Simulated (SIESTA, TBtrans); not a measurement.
**Green-function transport: 2 layers of CaO(001) between Ta(100) leads (relaxed at zero bias, lead layers held), first of a series**

Aim: the trend of the conductance over a series that starts from 2 layers of CaO(001) between Ta(100) leads (relaxed at zero bias, lead layers held). The current runs along the third cell vector; the first and last atoms are layers of the leads.

Calculated with SIESTA 5.4.2 and TBtrans 5.4.2; PBE, numerical atomic orbitals (DZP), PseudoDojo norm-conserving files converted to PSML; Green functions with half-infinite leads, in the first sound run; inputs show where later runs differ.

This is a report of a sequence of runs, with most program output left out.

## (1) Starting point

The cell holds 16 atoms: 12 Ta, 2 O and 2 Ca. Its edges and angles: a = 3.320 Å, b = 3.320 Å, c = 25.100 Å, α = 90.0°, β = 90.0°, γ = 90.0°. Regions: left electrode layer, 4 atoms (4 Ta); scattering region, 8 atoms (4 Ta, 2 O and 2 Ca); right electrode layer, 4 atoms (4 Ta). The structure's axis is c.

## (2) Relaxing the channel

The cell was put together by a script, and a conductance hangs on how the channel binds, so the channel relaxes first, in a cell of fixed length. The input lists the atoms that are held; the electrode layers are among them, since they must match the electrode run.

The input, RELAX.fdf:

```
SystemLabel RELAX
NumberOfAtoms 16
NumberOfSpecies 3
%block ChemicalSpeciesLabel
  1 73 Ta
  2 8 O
  3 20 Ca
%endblock ChemicalSpeciesLabel
LatticeConstant 1.0 Ang
%block LatticeVectors
  3.320000 0.000000 0.000000
  0.000000 3.320000 0.000000
  0.000000 0.000000 25.100000
%endblock LatticeVectors
AtomicCoordinatesFormat Ang
%block AtomicCoordinatesAndAtomicSpecies
  0.000000 0.000000 0.830000 1
  1.660000 1.660000 2.490000 1
  0.000000 0.000000 4.150000 1
  1.660000 1.660000 5.810000 1
  0.000000 0.000000 7.470000 1
  1.660000 1.660000 9.130000 1
  1.660000 1.660000 11.330000 2
  0.000000 0.000000 11.330000 3
  0.000000 0.000000 13.770000 2
  1.660000 1.660000 13.770000 3
  0.000000 0.000000 15.970000 1
  1.660000 1.660000 17.630000 1
  0.000000 0.000000 19.290000 1
  1.660000 1.660000 20.950000 1
  0.000000 0.000000 22.610000 1
  1.660000 1.660000 24.270000 1
%endblock AtomicCoordinatesAndAtomicSpecies
XC.Functional GGA
XC.Authors PBE
PAO.BasisSize DZP
PAO.EnergyShift 0.01 Ry
PAO.SplitNorm 0.15
Mesh.Cutoff 200 Ry
ElectronicTemperature 1200 K
Spin non-polarized
MaxSCFIterations 100
SCF.MustConverge false
SCF.DM.Tolerance 0.001
SCF.H.Tolerance 0.01 eV
SCF.Mixer.Method Pulay
SCF.Mixer.Weight 0.1
SCF.Mixer.History 8
WriteMullikenPop 1
%block kgrid.MonkhorstPack
  4 0 0 0.0
  0 4 0 0.0
  0 0 1 0.0
%endblock kgrid.MonkhorstPack
Diag.ParallelOverK true
MD.TypeOfRun Broyden
MD.Steps 14
MD.MaxForceTol 0.1 eV/Ang
MD.MaxDispl 0.15 Ang
Geometry.Must.Converge false
WriteForces true
WriteMDXmol true
%block Geometry.Constraints
  atom [1 -- 4]
  atom [13 -- 16]
%endblock Geometry.Constraints
```

Run with:

```
$ OMP_NUM_THREADS=1 mpirun -n 4 siesta RELAX.fdf > rlx0.out
```

The job ended after 3.1 min (4 MPI ranks of Intel Xeon 6975P-C (Granite Rapids), shared host; peak memory 1 GiB).

Step by step:

```csv
step,energy less that of the first step (eV)
1,0.0000
2,-0.3080
3,-0.6111
4,-0.6548
5,-0.6805
6,-0.7082
7,-0.6901
```

The atoms that moved most (Å):

```
atom     dx     dy      dz  length
 Ta6  0.000  0.000  -0.213   0.213
Ta11  0.000  0.000   0.213   0.213
Ca10  0.000  0.000   0.110   0.110
 Ca8  0.000  0.000  -0.109   0.109
  O7  0.000  0.000  -0.056   0.056
  O9  0.000  0.000   0.056   0.056
 Ta5  0.000  0.000   0.031   0.031
Ta12  0.000  0.000  -0.031   0.031
```

The relaxed structure:

```xyz
16
Lattice="3.3200 0.0000 0.0000 0.0000 3.3200 0.0000 0.0000 0.0000 25.1000" Properties=species:S:1:pos:R:3 pbc="T T T"
Ta    0.0000    0.0000    0.8300
Ta    1.6600    1.6600    2.4900
Ta    0.0000    0.0000    4.1500
Ta    1.6600    1.6600    5.8100
Ta    0.0000    0.0000    7.5012
Ta    1.6600    1.6600    8.9170
O     1.6600    1.6600   11.2738
Ca    0.0000    0.0000   11.2206
O     0.0000    0.0000   13.8257
Ca    1.6600    1.6600   13.8796
Ta    0.0000    0.0000   16.1827
Ta    1.6600    1.6600   17.5989
Ta    0.0000    0.0000   19.2900
Ta    1.6600    1.6600   20.9500
Ta    0.0000    0.0000   22.6100
Ta    1.6600    1.6600   24.2700
```

This step gave:

* free energy: -24257.1658 eV
* Fermi energy: -3.570 eV
* orbitals: 272
* largest force component on a free atom: 0.08223 eV/Å
* geometry steps: 8

The path lists 7 of the run's 8 geometries; the energy of the last one is missing from the table. From the first geometry to the last the energy changes by -0.706 eV.

## (3) The electrode

This step: PBE, numerical atomic orbitals (DZP), PseudoDojo norm-conserving files converted to PSML; periodic bulk run (SIESTA 5.4.2).

System of this step: principal layer of the lead. The cell holds 4 atoms: 4 Ta. Its edges and angles: a = 3.320 Å, b = 3.320 Å, c = 6.640 Å, α = 90.0°, β = 90.0°, γ = 90.0°. The structure's axis is c.

The half-infinite leads enter through self-energies, which come from the Hamiltonian of one bulk principal layer. This run also gives the lead's Fermi level, to which the junction is matched.

The input, ELEC.fdf:

```
SystemLabel ELEC
NumberOfAtoms 4
NumberOfSpecies 3
%block ChemicalSpeciesLabel
  1 73 Ta
  2 8 O
  3 20 Ca
%endblock ChemicalSpeciesLabel
LatticeConstant 1.0 Ang
%block LatticeVectors
  3.320000 0.000000 0.000000
  0.000000 3.320000 0.000000
  0.000000 0.000000 6.640000
%endblock LatticeVectors
AtomicCoordinatesFormat Ang
%block AtomicCoordinatesAndAtomicSpecies
  0.000000 0.000000 0.830000 1
  1.660000 1.660000 2.490000 1
  0.000000 0.000000 4.150000 1
  1.660000 1.660000 5.810000 1
%endblock AtomicCoordinatesAndAtomicSpecies
XC.Functional GGA
XC.Authors PBE
PAO.BasisSize DZP
PAO.EnergyShift 0.01 Ry
PAO.SplitNorm 0.15
Mesh.Cutoff 300 Ry
ElectronicTemperature 300 K
Spin non-polarized
MaxSCFIterations 200
SCF.MustConverge true
SCF.DM.Tolerance 0.0001
SCF.H.Tolerance 0.001 eV
SCF.Mixer.Method Pulay
SCF.Mixer.Weight 0.05
SCF.Mixer.History 10
WriteMullikenPop 1
%block kgrid.MonkhorstPack
  8 0 0 0.0
  0 8 0 0.0
  0 0 14 0.0
%endblock kgrid.MonkhorstPack
Diag.ParallelOverK true
TS.HS.Save true
TS.DE.Save true
```

Run with:

```
$ OMP_NUM_THREADS=1 mpirun -n 4 siesta ELEC.fdf > s0.lead.out
```

It took 19 s on 4 MPI ranks; peak memory 0.8 GiB.

Numbers from this step:

```
free energy                                    : -7083.1766 eV
Fermi energy                                   : -3.542 eV
orbitals                                       : 76
largest coupling past the next principal layer : 0 eV
```

SIESTA lists orbital radii in bohr. The longest on the lead's atoms, 6.78 bohr, is 3.59 Å, so two such orbitals overlap up to 7.17 Å; the nearest atoms of layers two apart are 8.63 Å apart. The projectors of the pseudopotentials let the Hamiltonian reach a little farther than the overlap.

The open system couples each principal layer to its neighbours alone. The stored Hamiltonian has no element past the next layer.

## (4) The junction at zero bias, 16 atoms, case layers 2

This step: PBE, numerical atomic orbitals (DZP), PseudoDojo norm-conserving files converted to PSML; periodic run of the junction (SIESTA 5.4.2).

System of this step: 2 layers of CaO(001) between Ta(100) leads as built, then relaxed. The cell holds 16 atoms: 12 Ta, 2 O and 2 Ca. Cell: a = 3.320 Å, b = 3.320 Å, c = 25.100 Å, α = 90.0°, β = 90.0°, γ = 90.0°. Regions: left electrode layer, 4 atoms (4 Ta); scattering region, 8 atoms (4 Ta, 2 O and 2 Ca); right electrode layer, 4 atoms (4 Ta). The structure's axis is c.

The junction runs as a periodic cell, and its Hamiltonian is saved for the transmission.

The input, DEV.fdf:

```
SystemLabel DEV
NumberOfAtoms 16
NumberOfSpecies 3
%block ChemicalSpeciesLabel
  1 73 Ta
  2 8 O
  3 20 Ca
%endblock ChemicalSpeciesLabel
LatticeConstant 1.0 Ang
%block LatticeVectors
  3.320000 0.000000 0.000000
  0.000000 3.320000 0.000000
  0.000000 0.000000 25.100000
%endblock LatticeVectors
AtomicCoordinatesFormat Ang
%block AtomicCoordinatesAndAtomicSpecies
  0.000000 0.000000 0.830000 1
  1.660000 1.660000 2.490000 1
  0.000000 0.000000 4.150000 1
  1.660000 1.660000 5.810000 1
  0.000000 -0.000000 7.501179 1
  1.660000 1.660000 8.917016 1
  1.660000 1.660000 11.273823 2
  -0.000000 0.000000 11.220620 3
  -0.000000 0.000000 13.825731 2
  1.660000 1.660000 13.879638 3
  -0.000000 -0.000000 16.182678 1
  1.660000 1.660000 17.598856 1
  0.000000 0.000000 19.290000 1
  1.660000 1.660000 20.950000 1
  0.000000 0.000000 22.610000 1
  1.660000 1.660000 24.270000 1
%endblock AtomicCoordinatesAndAtomicSpecies
XC.Functional GGA
XC.Authors PBE
PAO.BasisSize DZP
PAO.EnergyShift 0.01 Ry
PAO.SplitNorm 0.15
Mesh.Cutoff 300 Ry
ElectronicTemperature 300 K
Spin non-polarized
MaxSCFIterations 200
SCF.MustConverge true
SCF.DM.Tolerance 0.0001
SCF.H.Tolerance 0.001 eV
SCF.Mixer.Method Pulay
SCF.Mixer.Weight 0.05
SCF.Mixer.History 10
WriteMullikenPop 1
%block kgrid.MonkhorstPack
  8 0 0 0.0
  0 8 0 0.0
  0 0 2 0.0
%endblock kgrid.MonkhorstPack
%block TS.Elecs
  Left
  Right
%endblock TS.Elecs
%block TS.Elec.Left
  HS ELEC.TSHS
  DM-init bulk
  chemical-potential Left
  semi-inf-direction -A3
  electrode-position 1
  bulk true
  Eta 0.0001 eV
  Out-of-core true
  tbt.Out-of-core false
%endblock TS.Elec.Left
%block TS.Elec.Right
  HS ELEC.TSHS
  DM-init bulk
  chemical-potential Right
  semi-inf-direction +A3
  electrode-position end -1
  bulk true
  Eta 0.0001 eV
  Out-of-core true
  tbt.Out-of-core false
%endblock TS.Elec.Right
%block TS.ChemPots
  Left
  Right
%endblock TS.ChemPots
%block TS.ChemPot.Left
  mu V/2
  contour.eq
    begin
      C-Left
      T-Left
    end
%endblock TS.ChemPot.Left
%block TS.Contour.C-Left
  part circle
  from -90.0 eV + V/2 to -10 kT + V/2
  points 40
  method g-legendre
%endblock TS.Contour.C-Left
%block TS.Contour.T-Left
  part tail
  from prev to inf
  points 10
  method g-fermi
%endblock TS.Contour.T-Left
%block TS.ChemPot.Right
  mu -V/2
  contour.eq
    begin
      C-Right
      T-Right
    end
%endblock TS.ChemPot.Right
%block TS.Contour.C-Right
  part circle
  from -90.0 eV - V/2 to -10 kT - V/2
  points 40
  method g-legendre
%endblock TS.Contour.C-Right
%block TS.Contour.T-Right
  part tail
  from prev to inf
  points 10
  method g-fermi
%endblock TS.Contour.T-Right
TS.Elecs.Neglect.Principal true
TS.Contours.Eq.Pole 2.5 eV
%block TS.Contours.nEq
  neq
%endblock TS.Contours.nEq
%block TS.Contour.nEq.neq
  part line
  from -|V|/2 - 5 kT to |V|/2 + 5 kT
  delta 0.02 eV
  method mid-rule
%endblock TS.Contour.nEq.neq
Diag.ParallelOverK true
SaveElectrostaticPotential true
DM.UseSaveDM true
SolutionMethod diagon
TS.HS.Save true
```

Run with:

```
$ OMP_NUM_THREADS=1 mpirun -n 4 siesta DEV.fdf > s0.scf0.out
```

Wall time 76 s (4 MPI ranks); peak memory 1.1 GiB.

This step gave:

```yaml
free_energy: -24256.3968 eV
fermi_energy: -3.562 eV
orbitals: 272
lead_step: -0.02860 eV
```

This run is periodic; the leads' self-energies come in only at the next step. Counted from each run's Fermi level, the end layer's on-site energies lie 0.029 eV from those of the bulk electrode, a small step on average.

## (5) Transmission at zero bias, 16 atoms, case layers 2

This step: PBE, numerical atomic orbitals (DZP), PseudoDojo norm-conserving files converted to PSML; Hamiltonian of the periodic cell between leads' self-energies (TBtrans 5.4.2).

T(E) comes from the Green function of the saved Hamiltonian with both leads attached, energy by energy.

The input, TBT.fdf:

```
TS.Voltage 0 eV
TBT.HS DEV.TSHS
%block TBT.k
  16 0 0 0.0
  0 16 0 0.0
  0 0 1 0.0
%endblock TBT.k
%block TBT.Contour.line
  from -1.02 eV to 1.02 eV
  delta 0.04 eV
  method mid-rule
%endblock TBT.Contour.line
TBT.T.Bulk true
TBT.DOS.Gf true
TBT.T.Eig 0
TBT.Elecs.Eta 0.0001 eV
%include DEV.fdf
```

Run with:

```
$ OMP_NUM_THREADS=1 mpirun -n 4 tbtrans TBT.fdf > s0.tbt0.out
```

Run time: 76 s. Hardware: 4 MPI ranks; peak memory 0.22 GiB.

Numbers from this step:

* transmission at the Fermi level: 0.003843
* open channels of the lead: 2.557
* conductance: 0.003609 G₀
* conductance per area: 2.54e12 S/m²

One spin. Table of transmission by energy, zero at the Fermi level:

```
energy (eV)  transmission
     -1.000        0.0159
     -0.920        0.0113
     -0.800        0.0216
     -0.720       0.00503
     -0.600        0.0339
     -0.520       0.00495
     -0.440       0.00434
     -0.320       0.00642
     -0.240       0.00451
     -0.160       0.00366
     -0.040       0.00351
      0.000       0.00384
      0.040       0.00348
      0.160       0.00353
      0.240       0.00385
      0.280        0.0350
      0.320        0.0147
      0.440        0.0221
      0.520        0.0773
      0.600        0.0124
      0.640        0.0284
      0.720       0.00693
      0.800       0.00790
      0.920        0.0208
      1.000        0.0260
```

At the mean Fermi level; k in fractions of b1, b2. Transmission by k, the first 40 of 130 rows:

```csv
k1,k2,weight,t
-0.4375,0,0.007812,8.37e-4
-0.375,0,0.007812,0.003386
-0.3125,0,0.007812,0.003037
-0.25,0,0.007812,9.05e-5
-0.1875,0,0.007812,0.01309
-0.125,0,0.007812,0.005723
-0.0625,0,0.007812,1.91e-5
0,0,0.003906,6.73e-9
0.5,0,0.003906,0.001136
-0.4375,0.0625,0.007812,0.002058
-0.375,0.0625,0.007812,0.003609
-0.3125,0.0625,0.007812,0.002432
-0.25,0.0625,0.007812,7.65e-4
-0.1875,0.0625,0.007812,0.001159
-0.125,0.0625,0.007812,0.0218
-0.0625,0.0625,0.007812,1.51e-6
0,0.0625,0.007812,1.91e-5
0.0625,0.0625,0.007812,1.51e-6
0.125,0.0625,0.007812,0.0218
0.1875,0.0625,0.007812,0.001159
0.25,0.0625,0.007812,7.65e-4
0.3125,0.0625,0.007812,0.002432
0.375,0.0625,0.007812,0.003609
0.4375,0.0625,0.007812,0.002058
0.5,0.0625,0.007812,0.002275
-0.4375,0.125,0.007812,0.002275
-0.375,0.125,0.007812,0.001397
-0.3125,0.125,0.007812,8.51e-5
-0.25,0.125,0.007812,2.81e-4
-0.1875,0.125,0.007812,0.001098
-0.125,0.125,0.007812,0.003988
-0.0625,0.125,0.007812,0.0218
0,0.125,0.007812,0.005723
0.0625,0.125,0.007812,0.0218
0.125,0.125,0.007812,0.003988
0.1875,0.125,0.007812,0.001098
0.25,0.125,0.007812,2.81e-4
0.3125,0.125,0.007812,8.51e-5
0.375,0.125,0.007812,0.001397
0.4375,0.125,0.007812,0.002275
```

Mulliken DOS an atom, one spin over height of the atomic layer and energy from the Fermi level.

log10 of the mean of each cell in states/eV. Values, 12 rows by 6 columns:
```
 0.1 -0.5 -1.6 -1.6 -0.5  0.1
 0.1 -0.1 -1.8 -1.8 -0.1  0.1
 0.4 -0.1 -1.6 -1.6 -0.1  0.4
 0.4 -0.3 -1.7 -1.7 -0.3  0.4
 0.3  0.2 -1.3 -1.3  0.1  0.3
 0.3 -0.6 -1.9 -2.0 -0.6  0.3
 0.4 -0.5 -1.8 -1.8 -0.5  0.4
 0.5 -0.4 -1.6 -1.6 -0.4  0.5
 0.6 -0.5 -1.5 -1.5 -0.5  0.6
 0.8 -0.4 -1.3 -1.3 -0.3  0.8
 0.6 -0.4 -1.5 -1.4 -0.4  0.6
 1.0 -0.8 -1.4 -1.4 -0.7  1.0
```
Columns: height of the atomic layer (Å) from 7.50 to 17.6 (not evenly spaced); rows upwards: energy from the Fermi level (eV) from -1 to 1.

One spin. Table of open channels of the lead by energy, zero at the Fermi level:

```
energy (eV)  open channels of the lead
     -1.000                       2.18
     -0.920                       2.12
     -0.800                       2.18
     -0.720                       2.21
     -0.600                       2.28
     -0.520                       2.38
     -0.440                       2.63
     -0.320                       3.10
     -0.240                       3.01
     -0.160                       2.81
     -0.040                       2.57
      0.000                       2.56
      0.040                       2.56
      0.160                       2.10
      0.240                       2.00
      0.320                       1.95
      0.440                       1.78
      0.520                       1.62
      0.600                       1.42
      0.720                       1.04
      0.800                      0.961
      0.920                      0.992
      1.000                      0.898
```

One spin; device region. The density of states, device by energy, zero at the Fermi level; read off at these points:

```
energy (eV)  density of states, device (states/eV)
     -1.000                                   20.1
     -0.920                                   20.1
     -0.880                                   31.1
     -0.800                                   9.22
     -0.720                                   7.20
     -0.640                                   21.9
     -0.600                                   16.0
     -0.520                                   6.44
     -0.440                                   6.73
     -0.360                                   10.7
     -0.320                                   7.37
     -0.240                                   6.89
     -0.160                                   5.95
     -0.040                                   5.02
      0.000                                   4.91
      0.040                                   4.79
      0.160                                   4.35
      0.240                                   4.35
      0.280                                   12.8
      0.320                                   6.61
      0.440                                   5.60
      0.520                                   8.48
      0.600                                   6.01
      0.720                                   3.10
      0.800                                   7.02
      0.920                                   4.20
      1.000                                   2.30
```

The conductance is 0.00361 G0. The layers next to the electrodes carry up to 6.8 times the density of states of their neighbours, as a mean over the energy window, which a clean join to the bulk electrodes would not give, so these densities of states aren't the junction's own. In two junctions of this kind that were run again with their own Hamiltonian in the electrode layers, the excess vanished and the conductance moved by 4 and 5 % (one of them with a smaller broadening too); single k-points can move more. By hand: With G0 = 2e²/h = 77.48 µS, G = 0.00361 × 77.48 µS = 0.280 µS, a resistance of 3.58 MΩ a cell. Per area that is a resistance of 0.394 Ω µm². The largest transmission lies at k = (0.50, 0.50), 0.031.

## (6) Self-consistent junction, 0 V, 19 atoms, case layers 3

This step: PBE, numerical atomic orbitals (DZP), PseudoDojo norm-conserving files converted to PSML; periodic run of the junction (SIESTA 5.4.2).

System of this step: 3 layers of CaO(001) between Ta(100) leads as built, then relaxed. The cell holds 19 atoms: 13 Ta, 3 O and 3 Ca. Its edges and angles: a = 3.320 Å, b = 3.320 Å, c = 29.200 Å, α = 90.0°, β = 90.0°, γ = 90.0°. Regions: left electrode layer, 4 atoms (4 Ta); scattering region, 11 atoms (5 Ta, 3 O and 3 Ca); right electrode layer, 4 atoms (4 Ta). The structure's axis is c.

Changed here: layers 3.

DEV.fdf, as its differences from that of step 4:

```diff
@@ -1,3 +1,3 @@
 SystemLabel DEV
-NumberOfAtoms 16
+NumberOfAtoms 19
 NumberOfSpecies 3
@@ -12,3 +12,3 @@
   0.000000 3.320000 0.000000
-  0.000000 0.000000 25.100000
+  0.000000 0.000000 29.200000
 %endblock LatticeVectors
@@ -20,14 +20,17 @@
   1.660000 1.660000 5.810000 1
-  0.000000 -0.000000 7.501179 1
-  1.660000 1.660000 8.917016 1
-  1.660000 1.660000 11.273823 2
-  -0.000000 0.000000 11.220620 3
-  -0.000000 0.000000 13.825731 2
-  1.660000 1.660000 13.879638 3
-  -0.000000 -0.000000 16.182678 1
-  1.660000 1.660000 17.598856 1
-  0.000000 0.000000 19.290000 1
-  1.660000 1.660000 20.950000 1
-  0.000000 0.000000 22.610000 1
-  1.660000 1.660000 24.270000 1
+  0.000000 -0.000000 7.487486 1
+  1.660000 1.660000 8.901566 1
+  1.660000 1.660000 11.249880 2
+  0.000000 0.000000 11.189449 3
+  0.000000 -0.000000 13.764798 2
+  1.660000 1.660000 13.762329 3
+  1.660000 1.660000 16.284435 2
+  -0.000000 0.000000 16.337890 3
+  1.660000 1.660000 18.632478 1
+  0.000000 0.000000 20.048790 1
+  1.660000 1.660000 21.730413 1
+  0.000000 0.000000 23.390000 1
+  1.660000 1.660000 25.050000 1
+  0.000000 0.000000 26.710000 1
+  1.660000 1.660000 28.370000 1
 %endblock AtomicCoordinatesAndAtomicSpecies
```

Run with:

```
$ OMP_NUM_THREADS=1 mpirun -n 4 siesta DEV.fdf > s1.scf0.out
```

Run time: 95 s. Hardware: 4 MPI ranks; peak memory 1.2 GiB.

This step gave:

```
free energy  : -27531.5745 eV
Fermi energy : -3.618 eV
orbitals     : 313
lead step    : -0.02853 eV
```

Counted from each run's Fermi level, the end layer's on-site energies lie 0.029 eV from those of the bulk electrode, a small step on average.

(Part 1 of 2 ends here.)

[Logs are printed without paths, hosts, clocks, repeated set-up lines and the standing remarks that a program may print on its own settings, such as how far it seeks lower states.]

[Hosts, paths, dates, database ids (printed as entryN), source tags and the programs' standing remarks are cut or masked in the printed files.]
